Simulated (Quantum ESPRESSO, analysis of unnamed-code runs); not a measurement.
Computed results, one entry a study. Some values are withheld and marked by numbers in brackets.

## Vibrations at Ca_In in InP (F-43m) from displaced atoms (Quantum ESPRESSO)

The cell holds 64 atoms: 31 In, 32 P and 1 Ca. Cell: a = 11.874 Å, b = 11.874 Å, c = 11.874 Å, α = 90.0°, β = 90.0°, γ = 90.0°. It derives from InP. Nearest the centre at fractional (0.500, 0.500, 0.500): Ca57 at 0.01 Å, P53 at 2.71 Å, P8 at 2.71 Å, P46 at 2.71 Å, P31 at 2.72 Å, In50 at 4.22 Å, In60 at 4.22 Å, In12 at 4.22 Å. The cell carries charge −1.

* method: Quantum ESPRESSO plane-wave DFT, PBE, GBRV 1.5 PBE potentials; relaxation of all atoms of a defect supercell at fixed charge in a uniform background (and 2 further levels or steps)
* program: Quantum ESPRESSO 7.5 and analysis of the unnamed code runs 0.2.0
* settings of one run: cutoff 612.256 eV, 295 bands, valence In: 13.0, P: 5.0, Ca: 10.0 e, potential kinds In: us, P: us, Ca: us
* cost: 31 runs, 2.1 h in all on 4 MPI ranks of Arm Neoverse V1, shared host (the runs of this entry)
* notes: The cell carries charge −1 in a uniform background. Limits: harmonic modes at zero temperature, one cell at the zone centre, and PBE’s own bond lengths, which move frequencies by a few per cent; hydrogen in a bridge or a short hydrogen bond is strongly anharmonic, and modes on the outer displaced atoms depend on the cut.
* atoms displaced: 5
* highest modes: [1]
* highest mode lies on: Ca57 and 4 P, share 1.00

Fill in the bracketed values.

[1] highest modes (CaIn31P32 (Ca_In)): 316 (3 modes), 301 (2 modes), 299 (3 modes), 291 (3 modes) cm⁻¹. The highest mode lies at 316 cm⁻¹, with a share of 1.00 on Ca57 and 4 P.

[Hosts, paths, dates, database ids (printed as entryN), source tags and the programs' standing remarks are cut or masked in the printed files.]
